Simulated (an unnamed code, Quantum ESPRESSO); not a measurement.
# 1T-NiSe2, 1 layer in an electric field, part 4 of 6

Wanted: polarisability and gap of 1T-NiSe2, 1 layer against a perpendicular field.

Quantum ESPRESSO 7.5; plane-wave DFT, PBE, GBRV ultrasoft pseudopotentials; geometry and cross-check by the unnamed code with PAW datasets.

So far. Step 6 (Self-consistent run: field 0.1 V/Å): The dipole goes from 0.0000 to 0.0294 e Å, 0.2940 e Å per V/Å. Step 7 (Potential by pp.x): The slope in the vacuum is 0.100 eV/Å for an applied 0.10 V/Å, as it should be.

## Step 8: Ground state: field 0.2 V/Å

f2.in

```
&control
  prefix = 'f2'
  outdir = './out'
  pseudo_dir = './pseudo'
  calculation = 'scf'
  tprnfor = .true.
  tefield = .true.
  dipfield = .true.
/
&system
  ibrav = 0
  nat = 3
  ntyp = 2
  ecutwfc = 40
  ecutrho = 200
  occupations = 'smearing'
  smearing = 'fd'
  degauss = 0.004
  edir = 3
  emaxpos = 0.97
  eopreg = 0.04
  eamp = 0.00388938
/
&electrons
  conv_thr = 1e-09
  mixing_beta = 0.4
  electron_maxstep = 120
  mixing_mode = 'plain'
  startingpot = 'file'
/
ATOMIC_SPECIES
  Se  78.9710  se_pbe_v1.uspp.F.UPF
  Ni  58.6934  ni_pbe_v1.4.uspp.F.UPF
CELL_PARAMETERS angstrom
  3.53627978156853 -0.00000000000000 -0.00000000000000
  -1.76813989078426 3.06250812572763 -0.00000000000000
  -0.00000000000000 -0.00000000000000 19.24148403220000
ATOMIC_POSITIONS crystal
  Se  0.666666666667 0.333333333333 0.435450465809
  Ni  0.000000000000 0.000000000000 0.500000007526
  Se  0.333333333333 0.666666666667 0.564549526666
K_POINTS automatic
  12 12 1 0 0 0
```

Command:

```console
> cp -r out/f0.save out/f2.save
> OMP_NUM_THREADS=1 mpirun -n 4 pw.x -nk 4 -in f2.in > f2.out
```

The log of the run:

```text
[banner, memory and clock lines left out]
Program PWSCF v.7.5 starts
[...]
number of electrons       =        30.00
     number of Kohn-Sham states=           19
     kinetic-energy cutoff     =      40.0000  Ry
     charge density cutoff     =     200.0000  Ry
[...]
number of k points=    74  Fermi-Dirac smearing, width (Ry)=  0.0040
[...]
Dense  grid:    67003 G-vectors     FFT dimensions: (  32,  32, 180)
[...]
The initial density is read from file :
[...]
negative rho (up, down):  1.176E-03 0.000E+00
[...]
Starting wfcs are   21 randomized atomic wfcs
[...]
negative rho (up, down):  1.163E-03 0.000E+00
[...]
estimated scf accuracy    <       0.05976846 Ry
[...]
negative rho (up, down):  1.179E-03 0.000E+00
[...]
estimated scf accuracy    <       1.09092553 Ry
[...]
negative rho (up, down):  1.150E-03 0.000E+00
[...]
estimated scf accuracy    <       0.01635863 Ry
[...]
negative rho (up, down):  1.161E-03 0.000E+00
[...]
estimated scf accuracy    <       0.00081714 Ry
[...]
negative rho (up, down):  1.167E-03 0.000E+00
[...]
estimated scf accuracy    <       0.00004658 Ry
[...]
negative rho (up, down):  1.169E-03 0.000E+00
[...]
estimated scf accuracy    <       0.00000055 Ry
[...]
negative rho (up, down):  1.171E-03 0.000E+00
[...]
estimated scf accuracy    <       0.00000043 Ry
[...]
negative rho (up, down):  1.172E-03 0.000E+00
[...]
estimated scf accuracy    <       0.00000019 Ry
[...]
negative rho (up, down):  1.172E-03 0.000E+00
[...]
estimated scf accuracy    <          1.2E-09 Ry
[...]
negative rho (up, down):  1.173E-03 0.000E+00
[...]
Computed dipole along edir(3) :
        Dipole                0.1112 Ry au,          0.2826 Debye
        Dipole field          0.0010 Ry au,
        E field amplitude [Ha a.u.]:  3.8894E-03
        Potential amp.        0.2022 Ry
        Total length         34.9067 bohr
[...]
the Fermi energy is    -1.1383 ev
!    total energy              =    -430.53485500 Ry
     estimated scf accuracy    <          3.5E-10 Ry
     smearing contrib. (-TS)   =      -0.00026730 Ry
     internal energy E=F+TS    =    -430.53458770 Ry
[...]
one-electron contribution =   -1516.37050888 Ry
     hartree contribution      =     759.55288040 Ry
     xc contribution           =     -94.87466407 Ry
     ewald contribution        =     421.15845936 Ry
     electric field correction =      -0.00075451 Ry
     convergence has been achieved in  10 iterations
     negative rho (up, down):  1.173E-03 0.000E+00
[...]
Total force =     0.001655     Total SCF correction =     0.000122
[...]
```

Numbers from this step:

| Item | Value |
| --- | --- |
| free energy | -5857.7251 eV |
| energy at zero smearing | -5857.7233 eV |
| Fermi energy | -1.138 eV |
| dipole along the normal | 0.05884 e·Å |
| valence top, on the run's zero | -1.209 eV |
| conduction bottom, on the run's zero | -0.9691 eV |

The dipole goes from 0.0000 to 0.0588 e Å, 0.2942 e Å per V/Å.

## Step 9: Electrostatic potential

f2.pot.in

```
&inputpp
  prefix = 'f2'
  outdir = './out'
  filplot = 'f2.pot.dat'
  plot_num = 11
/
```

Command:

```console
> OMP_NUM_THREADS=1 mpirun -n 4 pp.x -in f2.pot.in > f2.pot.out
```

Read from the output:

| Property | Result |
| --- | --- |
| slope of the potential above | 0.2001 eV/Å |
| upper vacuum line continued to the top atoms, over the valence top | 4.791 eV |
| slope of the potential below | 0.1999 eV/Å |
| lower vacuum line continued to the bottom atoms, over the valence top | 5.277 eV |

The slope in the vacuum is 0.200 eV/Å for an applied 0.20 V/Å, as it should be.

## Step 10: Bands along a path: field 0.2 V/Å

f2.bands.in

```
&control
  prefix = 'f2.bands'
  outdir = './out'
  pseudo_dir = './pseudo'
  calculation = 'bands'
  tefield = .true.
  dipfield = .true.
/
&system
  ibrav = 0
  nat = 3
  ntyp = 2
  ecutwfc = 40
  ecutrho = 200
  occupations = 'smearing'
  smearing = 'fd'
  degauss = 0.004
  edir = 3
  emaxpos = 0.97
  eopreg = 0.04
  eamp = 0.00388938
  nbnd = 21
/
&electrons
  conv_thr = 1e-07
  mixing_beta = 0.4
  electron_maxstep = 120
  mixing_mode = 'local-TF'
/
ATOMIC_SPECIES
  Se  78.9710  se_pbe_v1.uspp.F.UPF
  Ni  58.6934  ni_pbe_v1.4.uspp.F.UPF
CELL_PARAMETERS angstrom
  3.53627978156853 -0.00000000000000 -0.00000000000000
  -1.76813989078426 3.06250812572763 -0.00000000000000
  -0.00000000000000 -0.00000000000000 19.24148403220000
ATOMIC_POSITIONS crystal
  Se  0.666666666667 0.333333333333 0.435450465809
  Ni  0.000000000000 0.000000000000 0.500000007526
  Se  0.333333333333 0.666666666667 0.564549526666
K_POINTS crystal_b
4
  0.0000000000 0.0000000000 0.0000000000 14
  0.5000000000 0.0000000000 0.0000000000 14
  0.3333333333 0.3333333333 0.0000000000 14
  0.0000000000 0.0000000000 0.0000000000 1
```

Command:

```console
> cp -r out/f2.save out/f2.bands.save
> cp out/f2.xml out/f2.bands.xml
> OMP_NUM_THREADS=1 mpirun -n 4 pw.x -nk 4 -in f2.bands.in > f2.bands.out
```

The log of the run:

```text
[banner, memory and clock lines left out]
Program PWSCF v.7.5 starts
[citation notice left out]

[...]
bravais-lattice index     =            0
     lattice parameter (alat)  =       6.6826  a.u.
     unit-cell volume          =    1406.2387 (a.u.)^3
     number of atoms/cell      =            3
     number of atomic types    =            2
     number of electrons       =        30.00
     number of Kohn-Sham states=           21
     kinetic-energy cutoff     =      40.0000  Ry
     charge density cutoff     =     200.0000  Ry
     Exchange-correlation=  SLA  PW   PBX  PBC
                           (   1   4   3   4   0   0   0)

[...]
PseudoPot. # 1 for Se read from file:
     ./pseudo/se_pbe_v1.uspp.F.UPF
     Pseudo is Ultrasoft + core correction, Zval =  6.0
     Generated by new atomic code, or converted to UPF format
     Using radial grid of  877 points,  6 beta functions with:
                l(1) =   0
                l(2) =   0
                l(3) =   1
                l(4) =   1
                l(5) =   2
                l(6) =   2
     Q(r) pseudized with  8 coefficients,  rinner =    1.300   1.300   1.300
                                                       1.300   1.300

     PseudoPot. # 2 for Ni read from file:
     ./pseudo/ni_pbe_v1.4.uspp.F.UPF
     Pseudo is Ultrasoft + core correction, Zval = 18.0
     Generated by new atomic code, or converted to UPF format
     Using radial grid of  865 points,  6 beta functions with:
                l(1) =   0
                l(2) =   0
                l(3) =   1
                l(4) =   1
                l(5) =   2
                l(6) =   2
     Q(r) pseudized with 10 coefficients,  rinner =    0.980   0.980   0.980
                                                       0.980   0.980

     atomic species   valence    mass     pseudopotential
     Se                6.00    78.97100     Se( 1.00)
     Ni               18.00    58.69340     Ni( 1.00)

     No symmetry found

[...]
number of k points=    43  Fermi-Dirac smearing, width (Ry)=  0.0040
[...]
Dense  grid:    67003 G-vectors     FFT dimensions: (  32,  32, 180)

     Smooth grid:    48273 G-vectors     FFT dimensions: (  27,  27, 150)

     Check: negative core charge=   -0.000003

     The potential is recalculated from file :
     ./out/f2.bands.save/charge-density

     negative rho (up, down):  1.173E-03 0.000E+00

     Adding external electric field

     Computed dipole along edir(3) :
        Dipole                0.1112 Ry au,          0.2826 Debye
        Dipole field          0.0010 Ry au,

        E field amplitude [Ha a.u.]:  3.8894E-03
        Potential amp.        0.2022 Ry
        Total length         34.9067 bohr

     Starting wfcs are   21 randomized atomic wfcs

     Band Structure Calculation
     Davidson diagonalization with overlap

     ethr =  3.33E-10,  avg # of iterations = 61.3

     End of band structure calculation

          k = 0.0000 0.0000 0.0000 (  6025 PWs)   bands (ev):

  -105.2355 -65.6378 -65.6378 -65.5943 -16.0371 -14.0924  -6.2424  -5.2856
    -5.2856  -3.6789  -3.6789  -2.8407  -2.0995  -1.2093  -1.2093   0.3468
     0.3468   2.5173   3.3897   3.6056   4.2155

          k = 0.0357 0.0206 0.0000 (  6035 PWs)   bands (ev):

  -105.2355 -65.6379 -65.6379 -65.5943 -16.0226 -14.0865  -6.2291  -5.3057
    -5.2807  -3.6911  -3.6868  -2.8558  -2.0746  -1.2903  -1.2314   0.2674
     0.3394   2.5400   3.4220   3.6332   4.3100

[...]
```

Read from the output:

```
conduction bottom, on the run's zero : -1.035 eV
gap by band count                    : 0.1745 eV
```

Band numbers count within the set of bands kept for display. Electronic bands along the path, in eV, zero at the highest filled level of the SCF mesh; v1 is the highest filled band, c1 the lowest empty one:

| point | v4 | v3 | v2 | v1 | c1 | c2 | c3 | c4 |
| --- | --- | --- | --- | --- | --- | --- | --- | --- |
| Γ | -1.63 | -0.89 | 0.00 | 0.00 | 1.56 | 1.56 | 3.73 | 4.60 |
| halfway | -2.15 | -1.40 | -0.92 | -0.69 | 0.25 | 1.41 | 4.68 | 5.31 |
| M | -2.22 | -2.22 | -2.01 | -1.97 | 0.92 | 1.38 | 4.39 | 6.15 |
| halfway | -2.47 | -2.23 | -1.77 | -1.62 | 0.62 | 0.88 | 5.47 | 7.17 |
| K | -3.00 | -2.30 | -1.66 | -1.65 | 0.53 | 0.53 | 6.07 | 7.65 |
| halfway | -2.17 | -1.49 | -1.47 | -0.54 | 0.53 | 0.78 | 5.02 | 5.78 |
| Γ | -1.63 | -0.89 | 0.00 | 0.00 | 1.56 | 1.56 | 3.73 | 4.60 |

Upper empty bands that drop with the field can be states of the vacuum, held by the sawtooth; they depend on the cell's width.

Along this path the valence top lies at Γ and the conduction bottom between Γ and M.

## Step 11: Self-consistent run: field -0.2 V/Å

f3.in is the input of step 8 with these lines changed:

```diff
@@ -1,3 +1,3 @@
 &control
-  prefix = 'f2'
+  prefix = 'f3'
   outdir = './out'
@@ -21,3 +21,3 @@
   eopreg = 0.04
-  eamp = 0.00388938
+  eamp = -0.00388938
 /
```

Command:

```console
> cp -r out/f0.save out/f3.save
> OMP_NUM_THREADS=1 mpirun -n 4 pw.x -nk 4 -in f3.in > f3.out
```

The log of the run:

```text
[banner, memory and clock lines left out]
Program PWSCF v.7.5 starts
[...]
number of electrons       =        30.00
     number of Kohn-Sham states=           19
     kinetic-energy cutoff     =      40.0000  Ry
     charge density cutoff     =     200.0000  Ry
[...]
number of k points=    74  Fermi-Dirac smearing, width (Ry)=  0.0040
[...]
Dense  grid:    67003 G-vectors     FFT dimensions: (  32,  32, 180)
[...]
The initial density is read from file :
[...]
negative rho (up, down):  1.176E-03 0.000E+00
[...]
Starting wfcs are   21 randomized atomic wfcs
[...]
negative rho (up, down):  1.163E-03 0.000E+00
[...]
estimated scf accuracy    <       0.05980741 Ry
[...]
negative rho (up, down):  1.179E-03 0.000E+00
[...]
estimated scf accuracy    <       1.09145980 Ry
[...]
negative rho (up, down):  1.150E-03 0.000E+00
[...]
estimated scf accuracy    <       0.01637596 Ry
[...]
negative rho (up, down):  1.161E-03 0.000E+00
[...]
estimated scf accuracy    <       0.00081909 Ry
[...]
negative rho (up, down):  1.167E-03 0.000E+00
[...]
estimated scf accuracy    <       0.00004598 Ry
[...]
negative rho (up, down):  1.170E-03 0.000E+00
[...]
estimated scf accuracy    <       0.00000055 Ry
[...]
negative rho (up, down):  1.171E-03 0.000E+00
[...]
estimated scf accuracy    <       0.00000041 Ry
[...]
negative rho (up, down):  1.172E-03 0.000E+00
[...]
estimated scf accuracy    <       0.00000019 Ry
[...]
negative rho (up, down):  1.172E-03 0.000E+00
[...]
estimated scf accuracy    <          2.2E-09 Ry
[...]
negative rho (up, down):  1.173E-03 0.000E+00
[...]
Computed dipole along edir(3) :
        Dipole               -0.1112 Ry au,         -0.2826 Debye
        Dipole field         -0.0010 Ry au,
        E field amplitude [Ha a.u.]: -3.8894E-03
        Potential amp.       -0.2022 Ry
        Total length         34.9067 bohr
[...]
the Fermi energy is    -1.1957 ev
!    total energy              =    -430.53485494 Ry
     estimated scf accuracy    <          2.6E-10 Ry
     smearing contrib. (-TS)   =      -0.00026729 Ry
     internal energy E=F+TS    =    -430.53458765 Ry
[...]
one-electron contribution =   -1516.37039766 Ry
     hartree contribution      =     759.55276198 Ry
     xc contribution           =     -94.87465689 Ry
     ewald contribution        =     421.15845936 Ry
     electric field correction =      -0.00075445 Ry
     convergence has been achieved in  10 iterations
     negative rho (up, down):  1.173E-03 0.000E+00
[...]
Total force =     0.001656     Total SCF correction =     0.000112
[...]
```

Read from the output:

| Quantity | Value |
| --- | --- |
| Fermi energy | -1.196 eV |
| dipole along the normal | -0.05884 e·Å |
| valence top, on the run's zero | -1.267 eV |
| conduction bottom, on the run's zero | -1.026 eV |
| gap by band count | 0.2401 eV |

The dipole goes from 0.0000 to -0.0588 e Å, 0.2942 e Å per V/Å.

## Step 12: Electrostatic potential

f3.pot.in

```
&inputpp
  prefix = 'f3'
  outdir = './out'
  filplot = 'f3.pot.dat'
  plot_num = 11
/
```

Command:

```console
> OMP_NUM_THREADS=1 mpirun -n 4 pp.x -in f3.pot.in > f3.pot.out
```

This step gave:

```
slope of the potential above                                          : -0.1999 eV/Å
upper vacuum line continued to the top atoms, over the valence top    : 5.277 eV
slope of the potential below                                          : -0.2001 eV/Å
lower vacuum line continued to the bottom atoms, over the valence top : 4.792 eV
```

The slope in the vacuum is -0.200 eV/Å for an applied -0.20 V/Å, as it should be.

Each curve counts from the valence top of its own run.

The potential energy (potential at 0 V/Å) oscillates, so the rows of the table below give means over windows of 1 Å about each position, cut where the curve ends. Its maxima inside the range that stand out by 2 % of the span (Å: eV): 9.1: -7.24, 10.2: -7.24. Its minima: 8.4: -14.1, 9.6: -12.4, 10.8: -14.1.

The runs together. Potential energy against z; means over each step:

| z (Å) | potential at 0 V/Å (eV) | potential at 0.1 V/Å (eV) | potential at 0.2 V/Å (eV) | potential at -0.2 V/Å (eV) |
| --- | --- | --- | --- | --- |
| 0 | 5.03 | 4.41 | 3.80 | 6.27 |
| 1 | 5.03 | 4.42 | 3.80 | 6.27 |
| 2 | 5.03 | 4.52 | 4.00 | 6.07 |
| 3 | 5.03 | 4.62 | 4.20 | 5.87 |
| 4 | 5.03 | 4.72 | 4.40 | 5.67 |
| 5 | 5.03 | 4.81 | 4.60 | 5.46 |
| 6 | 4.96 | 4.84 | 4.72 | 5.20 |
| 7 | 3.84 | 3.80 | 3.76 | 3.93 |
| 8 | -7.61 | -7.61 | -7.62 | -7.60 |
| 9 | -9.82 | -9.82 | -9.82 | -9.82 |
| 10 | -9.74 | -9.74 | -9.74 | -9.74 |
| 11 | -10.5 | -10.5 | -10.5 | -10.5 |
| 12 | 2.63 | 2.66 | 2.69 | 2.58 |
| 13 | 4.89 | 4.99 | 5.09 | 4.70 |
| 14 | 5.02 | 5.22 | 5.41 | 4.64 |
| 15 | 5.03 | 5.32 | 5.62 | 4.45 |
| 16 | 5.03 | 5.42 | 5.82 | 4.25 |
| 17 | 5.03 | 5.52 | 6.02 | 4.05 |
| 18 | 5.03 | 5.62 | 6.22 | 3.85 |
| 19 | 5.03 | 5.38 | 5.73 | 4.34 |

## Step 13: Bands along a path: field -0.2 V/Å

f3.bands.in is the input of step 10 with these lines changed:

```diff
@@ -1,3 +1,3 @@
 &control
-  prefix = 'f2.bands'
+  prefix = 'f3.bands'
   outdir = './out'
@@ -20,3 +20,3 @@
   eopreg = 0.04
-  eamp = 0.00388938
+  eamp = -0.00388938
   nbnd = 21
```

Command:

```console
> cp -r out/f3.save out/f3.bands.save
> cp out/f3.xml out/f3.bands.xml
> OMP_NUM_THREADS=1 mpirun -n 4 pw.x -nk 4 -in f3.bands.in > f3.bands.out
```

The log of the run:

```text
[banner, memory and clock lines left out]
Program PWSCF v.7.5 starts
[citation notice left out]

[...]
bravais-lattice index     =            0
     lattice parameter (alat)  =       6.6826  a.u.
     unit-cell volume          =    1406.2387 (a.u.)^3
     number of atoms/cell      =            3
     number of atomic types    =            2
     number of electrons       =        30.00
     number of Kohn-Sham states=           21
     kinetic-energy cutoff     =      40.0000  Ry
     charge density cutoff     =     200.0000  Ry
     Exchange-correlation=  SLA  PW   PBX  PBC
                           (   1   4   3   4   0   0   0)

[...]
PseudoPot. # 1 for Se read from file:
     ./pseudo/se_pbe_v1.uspp.F.UPF
     Pseudo is Ultrasoft + core correction, Zval =  6.0
     Generated by new atomic code, or converted to UPF format
     Using radial grid of  877 points,  6 beta functions with:
                l(1) =   0
                l(2) =   0
                l(3) =   1
                l(4) =   1
                l(5) =   2
                l(6) =   2
     Q(r) pseudized with  8 coefficients,  rinner =    1.300   1.300   1.300
                                                       1.300   1.300

     PseudoPot. # 2 for Ni read from file:
     ./pseudo/ni_pbe_v1.4.uspp.F.UPF
     Pseudo is Ultrasoft + core correction, Zval = 18.0
     Generated by new atomic code, or converted to UPF format
     Using radial grid of  865 points,  6 beta functions with:
                l(1) =   0
                l(2) =   0
                l(3) =   1
                l(4) =   1
                l(5) =   2
                l(6) =   2
     Q(r) pseudized with 10 coefficients,  rinner =    0.980   0.980   0.980
                                                       0.980   0.980

     atomic species   valence    mass     pseudopotential
     Se                6.00    78.97100     Se( 1.00)
     Ni               18.00    58.69340     Ni( 1.00)

     No symmetry found

[...]
number of k points=    43  Fermi-Dirac smearing, width (Ry)=  0.0040
[...]
Dense  grid:    67003 G-vectors     FFT dimensions: (  32,  32, 180)

     Smooth grid:    48273 G-vectors     FFT dimensions: (  27,  27, 150)

     Check: negative core charge=   -0.000003

     The potential is recalculated from file :
     ./out/f3.bands.save/charge-density

     negative rho (up, down):  1.173E-03 0.000E+00

     Adding external electric field

     Computed dipole along edir(3) :
        Dipole               -0.1112 Ry au,         -0.2826 Debye
        Dipole field         -0.0010 Ry au,

        E field amplitude [Ha a.u.]: -3.8894E-03
        Potential amp.       -0.2022 Ry
        Total length         34.9067 bohr

     Starting wfcs are   21 randomized atomic wfcs

     Band Structure Calculation
     Davidson diagonalization with overlap

     ethr =  3.33E-10,  avg # of iterations = 61.3

     End of band structure calculation

          k = 0.0000 0.0000 0.0000 (  6025 PWs)   bands (ev):

  -105.2929 -65.6952 -65.6952 -65.6517 -16.0944 -14.1497  -6.2997  -5.3429
    -5.3429  -3.7363  -3.7363  -2.8980  -2.1568  -1.2666  -1.2666   0.2895
     0.2895   2.5034   3.4178   3.5962   4.1715

          k = 0.0357 0.0206 0.0000 (  6035 PWs)   bands (ev):

  -105.2929 -65.6953 -65.6953 -65.6517 -16.0799 -14.1438  -6.2864  -5.3630
    -5.3380  -3.7484  -3.7442  -2.9132  -2.1319  -1.3476  -1.2887   0.2101
     0.2820   2.5266   3.4529   3.6225   4.2647

[...]
```

This step gave:

- conduction bottom, on the run's zero: -1.092 eV
- gap by band count: 0.1744 eV

Band numbers count within the set of bands kept for display. Electronic bands along the path, in eV, zero at the highest filled level of the SCF mesh; v1 is the highest filled band, c1 the lowest empty one:

| point | v4 | v3 | v2 | v1 | c1 | c2 | c3 | c4 |
| --- | --- | --- | --- | --- | --- | --- | --- | --- |
| Γ | -1.63 | -0.89 | 0.00 | 0.00 | 1.56 | 1.56 | 3.77 | 4.68 |
| halfway | -2.15 | -1.40 | -0.92 | -0.69 | 0.25 | 1.41 | 4.72 | 5.34 |
| M | -2.22 | -2.22 | -2.01 | -1.97 | 0.92 | 1.38 | 4.39 | 6.15 |
| halfway | -2.47 | -2.23 | -1.77 | -1.62 | 0.62 | 0.88 | 5.47 | 7.18 |
| K | -3.00 | -2.30 | -1.66 | -1.65 | 0.53 | 0.53 | 6.07 | 7.65 |
| halfway | -2.17 | -1.49 | -1.47 | -0.54 | 0.53 | 0.78 | 5.05 | 5.85 |
| Γ | -1.63 | -0.89 | 0.00 | 0.00 | 1.56 | 1.56 | 3.77 | 4.68 |

Upper empty bands that drop with the field can be states of the vacuum, held by the sawtooth; they depend on the cell's width.

Along this path the valence top lies at Γ and the conduction bottom between Γ and M.

(Part 4 of 6 ends here.)

[Logs are printed without paths, hosts, clocks, repeated set-up lines and the standing remarks that a program may print on its own settings, such as how far it seeks lower states.]

[Hosts, paths, dates, database ids (printed as entryN), source tags and the programs' standing remarks are cut or masked in the printed files.]

[Maps of the electrostatic potential energy from the unnamed code leave out the sawtooth potential of an applied field or a dipole correction, so their vacuum need not be flat; planar profiles and work functions include it.]
